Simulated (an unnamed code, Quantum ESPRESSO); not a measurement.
# Tuning the work function of Nb(100), part 8 of 9

Aim: how a monolayer of each of several elements shifts the work function of Nb(100).

Quantum ESPRESSO 7.5; plane-wave DFT, PBE, GBRV ultrasoft pseudopotentials; geometry by the unnamed code with PAW datasets.

So far. Step 10 (Projections on atomic orbitals, N overlayer): The atomic orbitals miss 0.1 % of the occupied states; for empty states the projections can miss much more. Step 11 (Geometry from the unnamed code, O overlayer): The relaxation lowers the energy by 33 meV an atom. Held were the atoms numbered 1, 2 and 3; the forces quoted are those on the free ones.

### Step 12. SCF with pw.x, O overlayer

Level of this step: plane-wave DFT, PBE, GBRV ultrasoft pseudopotentials (Quantum ESPRESSO 7.5).

File O.esm.in:

```
&control
  prefix = 'O.esm'
  outdir = './out'
  pseudo_dir = './pseudo'
  calculation = 'scf'
  tprnfor = .true.
/
&system
  ibrav = 0
  nat = 6
  ntyp = 2
  ecutwfc = 40
  ecutrho = 200
  occupations = 'smearing'
  smearing = 'mv'
  degauss = 0.02
  assume_isolated = 'esm'
  esm_bc = 'bc1'
/
&electrons
  conv_thr = 1e-07
  mixing_beta = 0.4
  electron_maxstep = 120
  mixing_mode = 'local-TF'
/
ATOMIC_SPECIES
  Nb  92.9064  nb_pbe_v1.uspp.F.UPF
  O   15.9990  o_pbe_v1.2.uspp.F.UPF
CELL_PARAMETERS angstrom
  3.30000000000000 0.00000000000000 0.00000000000000
  0.00000000000000 3.30000000000000 0.00000000000000
  0.00000000000000 0.00000000000000 25.60000000000000
ATOMIC_POSITIONS crystal
  Nb  0.000000000000 0.000000000000 -0.139335926551
  Nb  0.500000000000 0.500000000000 -0.074882801551
  Nb  0.000000000000 0.000000000000 -0.010429676551
  Nb  0.500000000000 0.500000000000 0.053754160353
  Nb  0.000000000000 0.000000000000 0.123057284529
  O   0.500000000000 0.500000000000 0.139335926551
K_POINTS automatic
  8 8 1 0 0 0
```

Launch:

```
$ OMP_NUM_THREADS=1 mpirun -n 2 pw.x -nk 2 -in O.esm.in > O.esm.out
```

Output:

```text
[banner, memory and clock lines left out]
Program PWSCF v.7.5 starts

          URL

     Message from routine setup:
     using ibrav=0 with symmetry is DISCOURAGED, use correct ibrav instead

     G-vector sticks info

     bravais-lattice index     =            0
     lattice parameter (alat)  =       6.2361  a.u.
     unit-cell volume          =    1881.3277 (a.u.)^3
     number of atoms/cell      =            6
     number of atomic types    =            2
     number of electrons       =        71.00
     number of Kohn-Sham states=           43
     kinetic-energy cutoff     =      40.0000  Ry
     charge density cutoff     =     200.0000  Ry
     scf convergence threshold =      1.0E-07
     mixing beta               =       0.4000
     number of iterations used =            8  local-TF  mixing
     Exchange-correlation= SLA  PW   PBE  PBE
                           (   1   4   3   4   0   0   0)

     Effective Screening Medium Method
     Boundary Conditions: Vacuum-Slab-Vacuum
     total charge in unit cell        =   0.0000
     grid points for fit at edges     =        4

     celldm(1)=   6.236096  celldm(2)=   0.000000  celldm(3)=   0.000000
     celldm(4)=   0.000000  celldm(5)=   0.000000  celldm(6)=   0.000000

     crystal axes: (cart. coord. in units of alat)
               a(1) = (   1.000000   0.000000   0.000000 )
               a(2) = (   0.000000   1.000000   0.000000 )
               a(3) = (   0.000000   0.000000   7.757576 )

     reciprocal axes: (cart. coord. in units 2 pi/alat)
               b(1) = (  1.000000  0.000000  0.000000 )
               b(2) = (  0.000000  1.000000  0.000000 )
               b(3) = (  0.000000  0.000000  0.128906 )

     PseudoPot. # 1 for Nb read from file:
     ./pseudo/nb_pbe_v1.uspp.F.UPF
     Pseudo is Ultrasoft + core correction, Zval = 13.0
     Generated by new atomic code, or converted to UPF format
     Using radial grid of  887 points,  6 beta functions with:
                l(1) =   0
                l(2) =   0
                l(3) =   1
                l(4) =   1
                l(5) =   2
                l(6) =   2
     Q(r) pseudized with  6 coefficients,  rinner =    1.000   1.000   1.000
                                                       1.000   1.000

     PseudoPot. # 2 for O  read from file:
     ./pseudo/o_pbe_v1.2.uspp.F.UPF
     Pseudo is Ultrasoft + core correction, Zval =  6.0
     Generated by new atomic code, or converted to UPF format
     Using radial grid of  737 points,  5 beta functions with:
                l(1) =   0
                l(2) =   0
                l(3) =   1
                l(4) =   1
                l(5) =   2
     Q(r) pseudized with  8 coefficients,  rinner =    0.900   0.900   0.900
                                                       0.900   0.900

     atomic species   valence    mass     pseudopotential
     Nb               13.00    92.90640     Nb( 1.00)
     O                 6.00    15.99900     O ( 1.00)

      8 Sym. Ops. (no inversion) found

   Cartesian axes

     site n.     atom                  positions (alat units)
         1        Nb     tau(   1) = (   0.0000000   0.0000000  -1.0809090  )
         2        Nb     tau(   2) = (   0.5000000   0.5000000  -0.5809090  )
         3        Nb     tau(   3) = (   0.0000000   0.0000000  -0.0809090  )
         4        Nb     tau(   4) = (   0.5000000   0.5000000   0.4170020  )
         5        Nb     tau(   5) = (   0.0000000   0.0000000   0.9546262  )
         6        O      tau(   6) = (   0.5000000   0.5000000   1.0809090  )

     number of k points=    15  Marzari-Vanderbilt smearing, width (Ry)=  0.0200
                       cart. coord. in units 2pi/alat
        k(    1) = (   0.0000000   0.0000000   0.0000000), wk =   0.0312500
        k(    2) = (   0.0000000   0.1250000   0.0000000), wk =   0.1250000
        k(    3) = (   0.0000000   0.2500000   0.0000000), wk =   0.1250000
        k(    4) = (   0.0000000   0.3750000   0.0000000), wk =   0.1250000
        k(    5) = (   0.0000000  -0.5000000   0.0000000), wk =   0.0625000
        k(    6) = (   0.1250000   0.1250000   0.0000000), wk =   0.1250000
        k(    7) = (   0.1250000   0.2500000   0.0000000), wk =   0.2500000
        k(    8) = (   0.1250000   0.3750000   0.0000000), wk =   0.2500000
        k(    9) = (   0.1250000  -0.5000000   0.0000000), wk =   0.1250000
        k(   10) = (   0.2500000   0.2500000   0.0000000), wk =   0.1250000
        k(   11) = (   0.2500000   0.3750000   0.0000000), wk =   0.2500000
        k(   12) = (   0.2500000  -0.5000000   0.0000000), wk =   0.1250000
        k(   13) = (   0.3750000   0.3750000   0.0000000), wk =   0.1250000
        k(   14) = (   0.3750000  -0.5000000   0.0000000), wk =   0.1250000
        k(   15) = (  -0.5000000  -0.5000000   0.0000000), wk =   0.0312500

     Dense  grid:    89773 G-vectors     FFT dimensions: (  30,  30, 225)

     Smooth grid:    64403 G-vectors     FFT dimensions: (  25,  25, 200)

     Check: negative core charge=   -0.000001

     Initial potential from superposition of free atoms

     starting charge      70.9863, renormalised to      71.0000

     negative rho (up, down):  5.180E-03 0.000E+00
     Starting wfcs are   69 randomized atomic wfcs

     Self-consistent Calculation

     iteration #  1     ecut=    40.00 Ry     beta= 0.40
     Davidson diagonalization with overlap
     ethr =  1.00E-02,  avg # of iterations =  1.6

     negative rho (up, down):  2.734E-03 0.000E+00

     total energy              =    -621.81425345 Ry
     estimated scf accuracy    <       5.08179204 Ry

     iteration #  2     ecut=    40.00 Ry     beta= 0.40
     Davidson diagonalization with overlap
     ethr =  7.16E-03,  avg # of iterations =  1.0

     negative rho (up, down):  7.553E-04 0.000E+00

     total energy              =    -621.34312270 Ry
     estimated scf accuracy    <       2.47793459 Ry

     iteration #  3     ecut=    40.00 Ry     beta= 0.40
     Davidson diagonalization with overlap
     ethr =  3.49E-03,  avg # of iterations =  6.4

     negative rho (up, down):  1.081E-03 0.000E+00

     total energy              =    -621.47068955 Ry
     estimated scf accuracy    <       2.07002578 Ry

     iteration #  4     ecut=    40.00 Ry     beta= 0.40
     Davidson diagonalization with overlap
     ethr =  2.92E-03,  avg # of iterations =  3.7

     negative rho (up, down):  8.713E-04 0.000E+00

     total energy              =    -621.87871046 Ry
     estimated scf accuracy    <       1.45025750 Ry

[...]
-34.5624 -34.4426 -34.3766 -34.1693 -34.0365 -33.9182 -33.8195 -33.7057
   -33.6496 -33.3641 -33.2832 -33.2800 -23.1386  -9.2257  -8.7427  -8.5155
    -8.3031  -7.1712  -6.7103  -6.3041  -6.1895  -5.8791  -4.8558  -3.7270
    -3.6195  -3.5933  -3.3491  -3.3308  -3.1276  -2.7285  -2.7256  -2.6182
    -2.1437  -1.9757  -1.8780

          k = 0.0000 0.2500 0.0000 (  8055 PWs)   bands (ev):

   -59.1006 -58.3894 -57.8439 -57.6896 -57.4999 -35.3716 -35.1570 -34.9953
   -34.5963 -34.5518 -34.3431 -34.2036 -34.1147 -33.8622 -33.7975 -33.7528
   -33.6544 -33.3468 -33.3338 -33.3068 -22.9737  -9.8070  -9.0395  -9.0062
    -7.5859  -6.8283  -6.3484  -6.2306  -5.6745  -5.0399  -4.2025  -4.1883
    -3.9978  -3.8586  -3.4879  -3.3382  -3.3165  -2.7299  -2.4267  -2.1186
    -2.0917  -1.6845  -1.3587

          k = 0.0000 0.3750 0.0000 (  8080 PWs)   bands (ev):

   -59.0917 -58.3777 -57.8233 -57.6713 -57.5262 -35.4938 -35.1375 -35.0025
   -34.6523 -34.6367 -34.3090 -34.2651 -34.1618 -33.8171 -33.7889 -33.7616
   -33.6501 -33.4406 -33.3363 -33.2964 -22.8069 -10.4819  -9.4773  -9.0169
    -6.8420  -6.7047  -6.3259  -5.8970  -4.9652  -4.6016  -4.4199  -4.3384
    -3.8559  -3.7078  -3.5000  -3.1285  -2.9317  -2.6908  -2.1158  -2.0151
    -1.9487  -1.7689  -1.2540

          k = 0.0000-0.5000 0.0000 (  8084 PWs)   bands (ev):

   -59.0880 -58.3729 -57.8148 -57.6601 -57.5407 -35.5427 -35.1293 -35.0070
   -34.6916 -34.6546 -34.2972 -34.2947 -34.1762 -33.8288 -33.7608 -33.7528
   -33.6283 -33.5054 -33.3290 -33.2991 -22.7372 -10.7358  -9.6410  -9.0239
    -6.8051  -6.6704  -5.9962  -5.7019  -4.7621  -4.7266  -4.5628  -4.2491
    -3.8304  -3.6510  -3.3126  -3.1591  -3.1422  -2.3029  -1.9643  -1.9550
    -1.6535  -1.5543  -0.9282

          k = 0.1250 0.1250 0.0000 (  8061 PWs)   bands (ev):

   -59.1059 -58.3965 -57.8567 -57.6975 -57.4861 -35.2427 -35.2216 -34.9900
   -34.5665 -34.4330 -34.4282 -34.1700 -34.0255 -33.9871 -33.7739 -33.7123
   -33.6753 -33.3527 -33.3275 -33.2665 -23.0859  -9.3048  -8.9861  -8.6484
    -8.0446  -6.9400  -6.4409  -6.1439  -5.8707  -5.8442  -4.8307  -3.8846
    -3.8382  -3.8248  -3.6235  -3.0942  -3.0734  -2.9932  -2.6612  -2.5641
    -2.2449  -1.9472  -1.7151

          k = 0.1250 0.2500 0.0000 (  8046 PWs)   bands (ev):

   -59.0973 -58.3856 -57.8382 -57.6850 -57.5032 -35.3604 -35.2086 -34.9863
   -34.5887 -34.5416 -34.3994 -34.1955 -34.1075 -33.9585 -33.7731 -33.7425
   -33.6751 -33.3861 -33.3220 -33.2941 -22.9597  -9.8621  -9.1071  -8.9119
    -7.3452  -6.5427  -6.0350  -5.9230  -5.6012  -5.0876  -4.5491  -4.4315
    -4.0942  -3.9823  -3.8322  -3.3493  -3.1651  -3.0078  -2.4138  -2.3115
    -2.0619  -1.7134  -1.4497

          k = 0.1250 0.3750 0.0000 (  8037 PWs)   bands (ev):

   -59.0887 -58.3747 -57.8196 -57.6674 -57.5256 -35.4788 -35.1880 -34.9869
   -34.6394 -34.6241 -34.3645 -34.2662 -34.1505 -33.9117 -33.8117 -33.7577
   -33.6444 -33.4267 -33.3298 -33.3187 -22.8345 -10.3446  -9.4720  -8.9046
    -6.5943  -6.4292  -6.0780  -5.6129  -5.1082  -4.7992  -4.5867  -4.5635
    -4.2808  -3.8523  -3.5115  -3.2442  -3.0732  -2.7196  -2.4821  -2.0929
    -1.5972  -1.3947  -1.2037

          k = 0.1250-0.5000 0.0000 (  8044 PWs)   bands (ev):

   -59.0851 -58.3702 -57.8119 -57.6572 -57.5378 -35.5262 -35.1796 -34.9885
   -34.6781 -34.6404 -34.3426 -34.3128 -34.1590 -33.8900 -33.8261 -33.7642
   -33.6172 -33.4626 -33.3299 -33.3288 -22.7829 -10.5182  -9.6385  -8.8929
    -6.5143  -6.3996  -5.7687  -5.5735  -5.0243  -4.8728  -4.7320  -4.6856
    -4.0796  -3.7618  -3.5457  -3.0693  -2.8050  -2.5458  -2.2762  -1.8879
    -1.6902  -1.0969  -0.8629

          k = 0.2500 0.2500 0.0000 (  8017 PWs)   bands (ev):

   -59.0893 -58.3765 -57.8244 -57.6727 -57.5125 -35.3479 -35.3114 -34.9688
   -34.5879 -34.5374 -34.4832 -34.2018 -34.1020 -34.0688 -33.8303 -33.7412
   -33.6742 -33.4055 -33.3497 -33.2905 -22.9291 -10.0054  -9.0429  -8.9298
    -6.7784  -5.9316  -5.4641  -5.3149  -5.2514  -5.1050  -4.8868  -4.8839
    -4.4927  -4.4176  -4.2014  -3.6554  -3.0793  -2.7788  -2.7329  -2.2703
    -1.8940  -1.5899  -1.1323

          k = 0.2500 0.3750 0.0000 (  8012 PWs)   bands (ev):

   -59.0814 -58.3674 -57.8107 -57.6576 -57.5244 -35.4435 -35.3008 -34.9553
   -34.6258 -34.6049 -34.4542 -34.2774 -34.1459 -34.0167 -33.8915 -33.7837
   -33.6464 -33.4233 -33.3730 -33.3127 -22.9024 -10.0451  -9.3265  -8.7522
    -6.3080  -5.7656  -5.5169  -5.4238  -5.2612  -5.0786  -4.9426  -4.6270
    -4.3399  -4.2865  -4.0965  -3.8339  -2.9313  -2.6182  -2.1279  -2.0122
    -1.6378  -1.3538  -0.8797

          k = 0.2500-0.5000 0.0000 (  8036 PWs)   bands (ev):

   -59.0781 -58.3636 -57.8050 -57.6501 -57.5306 -35.4878 -35.2909 -34.9506
   -34.6601 -34.6218 -34.4306 -34.3311 -34.1494 -33.9658 -33.9188 -33.8170
   -33.6345 -33.4396 -33.3731 -33.3294 -22.8925  -9.9797  -9.5465  -8.6695
    -6.1390  -5.8642  -5.5803  -5.5788  -5.2960  -5.2303  -4.9289  -4.7581
    -4.3325  -3.9834  -3.8129  -3.4299  -3.0322  -2.1398  -1.9649  -1.6114
    -1.4718  -1.3066  -0.8074

          k = 0.3750 0.3750 0.0000 (  8017 PWs)   bands (ev):

   -59.0741 -58.3601 -57.8017 -57.6474 -57.5237 -35.4167 -35.4012 -34.9261
   -34.6433 -34.6408 -34.4686 -34.2754 -34.2125 -33.9957 -33.9577 -33.8044
   -33.6849 -33.5062 -33.3581 -33.3136 -22.9719  -9.7215  -9.1808  -8.6606
    -6.4278  -5.9707  -5.4315  -5.4148  -5.3663  -4.9756  -4.9654  -4.6985
    -4.5522  -4.3626  -3.8466  -3.6190  -2.2429  -2.1209  -1.8757  -1.7248
    -1.4724  -1.3278  -0.4190

          k = 0.3750-0.5000 0.0000 (  8018 PWs)   bands (ev):

   -59.0710 -58.3571 -57.7980 -57.6430 -57.5235 -35.4521 -35.3960 -34.9143
   -34.6730 -34.6569 -34.4546 -34.2980 -34.2162 -34.0109 -33.9109 -33.8425
   -33.6983 -33.5622 -33.3373 -33.3254 -23.0011  -9.4276  -9.3406  -8.5737
    -6.5144  -6.1397  -5.5032  -5.4582  -5.4225  -5.2052  -5.0428  -4.8072
    -4.5498  -4.2343  -3.3696  -3.3086  -1.9933  -1.8269  -1.7055  -1.3422
    -1.1972  -1.1381  -0.2296

          k =-0.5000-0.5000 0.0000 (  8040 PWs)   bands (ev):

   -59.0681 -58.3543 -57.7951 -57.6401 -57.5206 -35.4384 -35.4384 -34.8988
   -34.6875 -34.6875 -34.4454 -34.2571 -34.2571 -34.0643 -33.8300 -33.8300
   -33.7496 -33.6610 -33.3230 -33.3230 -23.0457  -9.1979  -9.1979  -8.5982
    -6.6754  -6.3053  -5.5707  -5.5707  -5.5157  -5.1004  -5.1004  -5.0157
    -4.4191  -4.4191  -2.9573  -2.9573  -1.9881  -1.6225  -1.1207  -0.8004
    -0.8002   0.1090   0.2405

     the Fermi energy is    -3.3068 ev

!    total energy              =    -621.88599105 Ry
     estimated scf accuracy    <       0.00000006 Ry
     smearing contrib. (-TS)   =       0.00007872 Ry
     internal energy E=F+TS    =    -621.88606977 Ry

     The total energy is F=E-TS. E is the sum of the following terms:
     one-electron contribution =    8908.10676016 Ry
     hartree contribution      =   -4469.90766173 Ry
     xc contribution           =     -99.08470434 Ry
     ewald contribution        =   -4961.00046385 Ry

     convergence has been achieved in  41 iterations

     negative rho (up, down):  5.723E-03 0.000E+00

     Forces acting on atoms (cartesian axes, Ry/au):

     atom    1 type  1   force =     0.00000000    0.00000000    0.04106683
     atom    2 type  1   force =     0.00000000    0.00000000   -0.03320888
     atom    3 type  1   force =     0.00000000    0.00000000   -0.00770215
     atom    4 type  1   force =     0.00000000    0.00000000   -0.00021059
     atom    5 type  1   force =     0.00000000    0.00000000   -0.00010394
     atom    6 type  2   force =     0.00000000    0.00000000    0.00028396

     Total force =     0.053374     Total SCF correction =     0.000837

     XML data file, charge density, pseudopotentials, collected wavefunctions

Note: The following floating-point exceptions are signalling: IEEE_DIVIDE_BY_ZERO IEEE_UNDERFLOW_FLAG IEEE_DENORMAL
Note: The following floating-point exceptions are signalling: IEEE_DIVIDE_BY_ZERO IEEE_UNDERFLOW_FLAG IEEE_DENORMAL
```

Hardware: 2 MPI ranks of Intel Xeon Platinum 8259CL at 2.50GHz (Skylake/Cascade Lake), shared host.

This step gave:

```
free energy                                                    : -8461.1900 eV
Fermi energy                                                   : -3.307 eV
vacuum line at the lower end of the cell, over the Fermi level : 3.741 eV
vacuum line at the upper end of the cell, over the Fermi level : 2.872 eV
```

The potential energy, planar mean oscillates, so the rows of the table below give means over windows of 1.71 Å about each position, cut where the curve ends. Its maxima inside the range that stand out by 2 % of the span (Å: eV): -2.7: -6.61, -1.1: -6.72, 0.6: -6.73, 2.3: -5.32. Its minima: -3.5: -21.7, -1.9: -21.3, -0.2: -21.2, 1.4: -21.3, 3.3: -26.7.

Electrostatic potential energy of an electron; zero at the Fermi level. The potential energy, planar mean by z; means over each step:

| z (Å) | potential energy, planar mean (eV) |
| --- | --- |
| -11.88 | 3.74 |
| -10.18 | 3.74 |
| -8.47 | 3.74 |
| -6.76 | 3.65 |
| -5.05 | 0.997 |
| -3.34 | -13.8 |
| -1.63 | -13.8 |
| 0.08 | -13.9 |
| 1.79 | -13.1 |
| 3.50 | -15.6 |
| 5.21 | 2.34 |
| 6.92 | 2.86 |
| 8.63 | 2.87 |
| 10.34 | 2.87 |
| 12.05 | 2.87 |

The covered face stands at 2.87 eV against 3.63 eV when clean.

Inside the slab this potential holds the local part of the pseudopotentials, which can be repulsive at the nuclei; only its value in the vacuum has a meaning of its own.

(Continued in part 9 of 9.)

[Logs are printed without paths, hosts, clocks, repeated set-up lines and the standing remarks that a program may print on its own settings, such as how far it seeks lower states.]

[Hosts, paths, dates, database ids (printed as entryN), source tags and the programs' standing remarks are cut or masked in the printed files.]

[Maps of the electrostatic potential energy from the unnamed code leave out the sawtooth potential of an applied field or a dipole correction, so their vacuum need not be flat; planar profiles and work functions include it.]
